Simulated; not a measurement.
# Simulated STM of Ti2CF2 MXene, 3 layers, AA, part 3 of 3

What would an STM show on Ti2CF2 MXene, 3 layers, AA at several biases?

Plane-wave DFT, PBE-D4, built-in PAW (the session's first sound run).

So far. Step 2 (Relaxing the slab): The lattice constant a goes from 3.100 to 3.039 Å. Step 3 (Images and spectra): Over the biases and setpoints the corrugation runs from 0.012 to 0.29 Å.

### Step 4. The same run with other settings

Level of this step: plane-wave DFT, PBE-D4, built-in PAW; Tersoff-Hamann images.

A run with a changed input: it repeats the earlier run that gave the images with kpoints.mp_grid.grid from [24, 24, 1] to [6, 6, 1]; its output block differs too.

input.yaml

```yaml
crystal:
  lattice:
    - [3.0394014612, 0.0, 0.0]
    - [-1.5197007306, 2.6321988777, 0.0]
    - [0.0, 0.0, 36.2198617015]
  atoms:
    - { symbol: F, position: [0.3333333333, 0.6666666667, 0.2346778701] }
    - { symbol: Ti, position: [0.6666666667, 0.3333333333, 0.2693237473] }
    - { symbol: C, position: [0.0, 0.0, 0.3006591914] }
    - { symbol: Ti, position: [0.3333333333, 0.6666666667, 0.3319864868] }
    - { symbol: F, position: [0.6666666667, 0.3333333333, 0.3664849381] }
    - { symbol: F, position: [0.3333333333, 0.6666666667, 0.4341763859] }
    - { symbol: Ti, position: [0.6666666667, 0.3333333333, 0.4686739107] }
    - { symbol: C, position: [0.0, 0.0, 0.5] }
    - { symbol: Ti, position: [0.3333333333, 0.6666666667, 0.5313260893] }
    - { symbol: F, position: [0.6666666667, 0.3333333333, 0.5658236141] }
    - { symbol: F, position: [0.3333333333, 0.6666666667, 0.6335150619] }
    - { symbol: Ti, position: [0.6666666667, 0.3333333333, 0.6680135132] }
    - { symbol: C, position: [0.0, 0.0, 0.6993408086] }
    - { symbol: Ti, position: [0.3333333333, 0.6666666667, 0.7306762527] }
    - { symbol: F, position: [0.6666666667, 0.3333333333, 0.7653221299] }
kpoints:
  mp_grid: { grid: [6, 6, 1] }
hamiltonian:
  xc: pbe
  dispersion: d4
scf:
  occupations: { method: fermi_dirac, width: 0.05 }
  convergence: { dr2_threshold: 1.0e-09 }
  n_extra_bands: 24
efield:
  axis: 3
  dipole_correction: true
  ramp_position: 0.97
  ramp_width: 0.06
output:
  band_densities: [{ e_range: [-2.0, 0] }, { e_range: [0, 2.0] }]
  write_potential: true
  write_density: true
  volumetric_format: npy
basis:
  ecutwfc: "600 eV"
```

Run with:

```
> dft run input.yaml --threads 4 --pin off --max-ram 6144MiB --backend cpu --events-out ev --progress --plain --runs-dir out
```

Numbers of over 12 decimals in the logs are rounded to 6 here.

What it wrote:

```text
[...]
Crystal: 15 atoms, lattice volume = 289.770 Å³
Basis set: ecut = 600 eV, 9529 PW (Γ)
Bands: 87, of which v1, the nominal top of the filled ones, is band 63 counted from 1 (62 counted from 0)
Symmetry: 6 space group operations
k-points: 7 of 36 (time reversal used)
[...]
SCF iter   1: F=—  HF=-20619.987583 eV  |F-HF|=—  |Δ(HF+E_count)|=         —  Δρ=4.62e-3  dr2=7.41e-1  ethr=1.77e-3  p=0.000 e·Å  D=2.53e-13 V/Å  ΔV_dip=-0.00 eV  dr2_dipole=5.16e-7  V_vac-E_F(+/−)=5.10/5.10 eV  ⟨swp⟩=7.0  Hψ=2589  notcnv=0  defer=9
[...]
SCF iter  10: F=-20619.976150 eV  HF=-20619.976150 eV  |F-HF|=7.28e-12  |Δ(HF+E_count)|=   1.29e-9  Δρ=3.34e-7  dr2=3.11e-10  ethr=1.00e-12  p=0.000 e·Å  D=2.10e-8 V/Å  ΔV_dip=-0.00 eV  dr2_dipole=1.54e-12  V_vac-E_F(+/−)=4.94/4.94 eV  ⟨swp⟩=10.4  Hψ=2177  notcnv=0
SCF 1 converged in 10 iterations: F = -20619.976150 eV  dr2 = 3.11e-10
[...]
SCF converged after 10 iterations
Free energy (F): -20619.976150 eV
[...]
Internal energy: -20619.925704 eV  (E = F + TS)
E sigma→0 (E₀):  -20619.950927 eV
Entropy (-TS):   -0.050446 eV (-3.363 meV/atom)
Fermi energy:    4.621184 eV
Dipole field:    D = -0.000001 V/Å  (p = -0.000002 e·Å, saw-weighted, corrected)
Work function:   Φ+ = 4.9423 eV   Φ− = 4.9423 eV
[...]
--- Band table (eV; the first three rows and the last of 7) ---
  k-point 0: bands = [... 59 lower, 2.0769, 4.6836, 4.6836, 4.6862, 4.6862, 4.6878, 4.6878, 4.9494, ... 20 higher]
  k-point 1: bands = [... 59 lower, 1.9113, 4.1796, 4.1841, 4.1889, 5.1368, 5.1399, 5.1426, 5.2859, ... 20 higher]
  k-point 2: bands = [... 59 lower, 1.7749, 3.3080, 3.3265, 3.3461, 6.0585, 6.0815, 6.0827, 6.0849, ... 20 higher]
  k-point 6: bands = [... 59 lower, 1.2760, 5.1460, 5.1502, 5.1543, 5.7062, 5.7062, 5.7309, 5.7309, ... 20 higher]
--- Band densities, each state counted as filled ---
  window                                       electrons  max residual (eV)  cut levels
  e_range: [-2, 0]                              5.833333             3.7e-6           0
  e_range: [0, 2]                              18.333333             4.8e-4           0
```

Elapsed: 11 s, on 4 threads of Intel Xeon Platinum 8259CL at 2.50GHz (Skylake/Cascade Lake), shared host; peak memory 1.3 GiB.

```csv
quantity,this run,earlier run,difference
"work function, upper face (eV)",4.942,4.803,0.14
decay constant at -2 V (Å⁻¹),1.379,1.387,-0.0078
"corrugation at -2 V, setpoint from 3 Å (Å)",0.2783,0.2944,-0.016
decay constant at +2 V (Å⁻¹),1.027,1.038,-0.011
"corrugation at +2 V, setpoint from 3 Å (Å)",0.05970,0.06704,-0.0073
```

What moves beyond 0.01 in its unit (for the dipole 0.5 % and 5e-5 e·Å, for corrugations under 0.1 Å a tenth of their size): work function, upper face (+0.139 eV), corrugation at -2 V, setpoint from 3 Å (-0.0161 Å), decay constant at +2 V (-0.0113 Å⁻¹) and corrugation at +2 V, setpoint from 3 Å (-0.00734 Å).

The change shows in the results, which are not taken further.

### Step 5. The same run with other settings: efield.amplitude = -0.2

Another changed input: it repeats the earlier run that gave the images with efield.amplitude to -0.2; its output block differs too.

input.yaml, as its differences from that of step 4:

```diff
@@ -22,3 +22,3 @@
 kpoints:
-  mp_grid: { grid: [6, 6, 1] }
+  mp_grid: { grid: [24, 24, 1] }
 hamiltonian:
@@ -35,2 +35,3 @@
   ramp_width: 0.06
+  amplitude: -0.2
 output:
```

What it wrote:

```text
[...]
Crystal: 15 atoms, lattice volume = 289.770 Å³
Basis set: ecut = 600 eV, 9529 PW (Γ)
Bands: 87, of which v1, the nominal top of the filled ones, is band 63 counted from 1 (62 counted from 0)
Symmetry: 6 space group operations
k-points: 61 of 576 (time reversal used)
[...]
SCF iter   1: F=—  HF=-20636.461727 eV  |F-HF|=—  |Δ(HF+E_count)|=         —  Δρ=1.21e-1  dr2=6.79e1  ethr=3.10e-3  p=-0.184 e·Å  D=-1.15e-1 V/Å  ΔV_dip=4.15 eV  dr2_dipole=5.69e-3  V_vac-E_F(+/−)=6.60/9.14 eV  ⟨swp⟩=8.2  Hψ=23302  notcnv=0  defer=175
[...]
SCF iter  12: F=-20619.919557 eV  HF=-20619.919557 eV  |F-HF|=1.49e-10  |Δ(HF+E_count)|=   1.06e-8  Δρ=6.63e-7  dr2=9.67e-10  ethr=1.00e-12  p=-0.172 e·Å  D=-1.08e-1 V/Å  ΔV_dip=3.89 eV  dr2_dipole=2.11e-12  V_vac-E_F(+/−)=3.35/6.14 eV  ⟨swp⟩=12.3  Hψ=29530  notcnv=0
SCF 1 converged in 12 iterations: F = -20619.919557 eV  dr2 = 9.67e-10
[...]
SCF converged after 12 iterations
Free energy (F): -20619.919557 eV
[...]
Internal energy: -20619.870579 eV  (E = F + TS)
E sigma→0 (E₀):  -20619.895068 eV
Entropy (-TS):   -0.048977 eV (-3.265 meV/atom)
Fermi energy:    4.752213 eV
Dipole field:    D = -0.107514 V/Å  (p = -0.172170 e·Å, saw-weighted, corrected)
Work function:   not extracted (applied field tilts the vacuum); planar V_es + V_field profile in the machine report
[...]
--- Band table (eV; the first three rows and the last of 61) ---
  k-point 0: bands = [... 59 lower, 2.0853, 4.6998, 4.6998, 4.7025, 4.7025, 4.7062, 4.7062, 4.9676, ... 20 higher]
  k-point 1: bands = [... 59 lower, 2.0710, 4.6707, 4.6736, 4.6774, 4.7313, 4.7343, 4.7380, 4.9844, ... 20 higher]
  k-point 2: bands = [... 59 lower, 2.0319, 4.5712, 4.5738, 4.5776, 4.8229, 4.8263, 4.8301, 5.0493, ... 20 higher]
  k-point 60: bands = [... 59 lower, 1.2860, 5.1587, 5.1656, 5.1727, 5.7235, 5.7241, 5.7487, 5.7490, ... 20 higher]
--- Band densities, each state counted as filled ---
  window                                       electrons  max residual (eV)  cut levels
  e_range: [-2, 0]                              5.927083             5.9e-6           0
  e_range: [0, 2]                              22.753472             4.2e-4           0
```

Run time: 1.9 min. Hardware: 4 threads; peak memory 3.1 GiB.

This step gave:

```yaml
energy_at_zero_smearing: -20619.8951 eV
dipole_along_the_normal: -0.1722 e·Å
decay_constant_at_minus_2_v: 1.295 Å⁻¹
decay_constant_at_plus_2_v: 0.9091 Å⁻¹
```

Tip height over the top atom over a1 and a2. Constant current at the density 1.847e-06 e/Å^3, sample bias -2 V.

Ten even steps from '0' (2.83 Å) to '9' (3.13 Å):
```
4444444444555554444444444
4444444444444444444444444
4444333333333333333444444
4443332222222222333444555
5443322111111122334455555
5443221100001122344555555
5443211000001123445566665
5443210000001234456666666
5443210000012344566777766
5543210000123455677777776
5543210001234556778888776
6543211112345667888888876
6543211123456678899998876
5543222234556788999998876
5443222344567889999998876
5443333445678899999998876
5443334456778999999998776
5443344566788999999988766
5444445567788999999887765
5444455667788999998877665
4444455667788888888776655
4444555667778888877766555
4444555666777777776665554
4444555566666666666555544
4444455555556655555554444
```
Columns: a1 from 0 to 0.96; rows upwards: a2 from 0 to 0.96.

Tip height over the top atom over a1 and a2. Constant current at the density 6.289e-05 e/Å^3, sample bias +2 V.

Values in Å, 12 rows by 16 columns, each cell a mean:
```
2.977 2.979 2.983 2.986 2.991 2.995 2.997 2.999 2.999 2.997 2.994 2.989 2.985 2.982 2.979 2.977
2.982 2.983 2.985 2.986 2.987 2.988 2.989 2.990 2.989 2.988 2.987 2.985 2.984 2.983 2.982 2.982
2.990 2.988 2.987 2.985 2.984 2.984 2.984 2.984 2.984 2.986 2.987 2.989 2.990 2.991 2.991 2.991
2.997 2.993 2.989 2.985 2.982 2.981 2.981 2.983 2.986 2.991 2.995 2.999 3.001 3.003 3.002 3.001
3.003 2.997 2.990 2.985 2.982 2.982 2.984 2.989 2.995 3.002 3.007 3.012 3.015 3.015 3.013 3.009
3.005 2.998 2.990 2.985 2.983 2.985 2.990 2.998 3.006 3.015 3.021 3.025 3.026 3.025 3.020 3.014
3.004 2.996 2.989 2.986 2.986 2.991 2.998 3.009 3.017 3.026 3.031 3.034 3.033 3.030 3.023 3.015
2.999 2.992 2.987 2.986 2.990 2.997 3.006 3.017 3.026 3.033 3.037 3.037 3.034 3.029 3.020 3.010
2.992 2.987 2.985 2.987 2.993 3.002 3.012 3.022 3.030 3.035 3.036 3.035 3.030 3.022 3.012 3.002
2.985 2.982 2.983 2.987 2.995 3.005 3.014 3.023 3.028 3.031 3.030 3.027 3.020 3.011 3.001 2.993
2.979 2.979 2.981 2.988 2.995 3.004 3.011 3.018 3.022 3.022 3.019 3.014 3.007 2.998 2.990 2.983
2.976 2.978 2.981 2.987 2.994 3.000 3.006 3.010 3.010 3.010 3.006 3.000 2.994 2.987 2.981 2.978
```
Columns: a1 from 0 to 0.96; rows upwards: a2 from 0 to 0.96.

```csv
quantity,this run,earlier run,difference
dipole along the normal (e·Å),-0.1722,-8.09e-7,-0.17
decay constant at -2 V (Å⁻¹),1.295,1.387,-0.092
"corrugation at -2 V, setpoint from 3 Å (Å)",0.2931,0.2944,-0.0014
decay constant at +2 V (Å⁻¹),0.9091,1.038,-0.13
"corrugation at +2 V, setpoint from 3 Å (Å)",0.06230,0.06704,-0.0047
```

The applied field differs between the two, so the dipoles differ in any case.

Besides the dipole, what moves beyond 0.01 in its unit (for the dipole 0.5 % and 5e-5 e·Å, for corrugations under 0.1 Å a tenth of their size): decay constant at +2 V (-0.129 Å⁻¹) and decay constant at -2 V (-0.0918 Å⁻¹).

### Step 6. What came out

```
work function                                                         : 4.80 eV
filled states, sample bias -0.8 V, setpoint the mean density at 3 Å   : corrugation 0.27 Å, highest over F
filled states, sample bias -0.8 V, setpoint the mean density at 4.5 Å : corrugation 0.077 Å, highest over F
filled states, sample bias -2 V, setpoint the mean density at 3 Å     : corrugation 0.29 Å, highest over F
filled states, sample bias -2 V, setpoint the mean density at 4.5 Å   : corrugation 0.094 Å, highest over F
filled states, sample bias -3 V, setpoint the mean density at 3 Å     : corrugation 0.28 Å, highest over F
filled states, sample bias -3 V, setpoint the mean density at 4.5 Å   : corrugation 0.091 Å, highest over F
empty states, sample bias +0.8 V, setpoint the mean density at 3 Å    : corrugation 0.20 Å, highest over F
empty states, sample bias +0.8 V, setpoint the mean density at 4.5 Å  : corrugation 0.042 Å, highest over F
empty states, sample bias +2 V, setpoint the mean density at 3 Å      : corrugation 0.067 Å, highest over F
empty states, sample bias +2 V, setpoint the mean density at 4.5 Å    : corrugation 0.019 Å, highest over F
empty states, sample bias +3 V, setpoint the mean density at 3 Å      : corrugation 0.028 Å, highest over F
empty states, sample bias +3 V, setpoint the mean density at 4.5 Å    : corrugation 0.012 Å, highest over F
```

**Reading.** The bright spots lie over F in the filled states and over F in the empty states, with corrugations from 0.012 to 0.29 Å. Between 3 and 5 Å the density falls as exp(−2κz) with κ from 0.87 to 1.39 Å⁻¹, so the current drops by a factor of 5.7 to 16 per ångström. The Tersoff-Hamann model takes an s-wave tip and leaves out forces between tip and sample. The first relaxation ran with spin and lost its moment, and the later runs have none; other magnetic states were not tried. The MXene's terminations sit over the metal atoms of its far layer; the site over carbon or nitrogen, which some compounds prefer, was not run.

[Logs are printed without paths, hosts, clocks, repeated set-up lines and the standing remarks that a program may print on its own settings, such as how far it seeks lower states.]

[Hosts, paths, dates, database ids (printed as entryN), source tags and the programs' standing remarks are cut or masked in the printed files.]
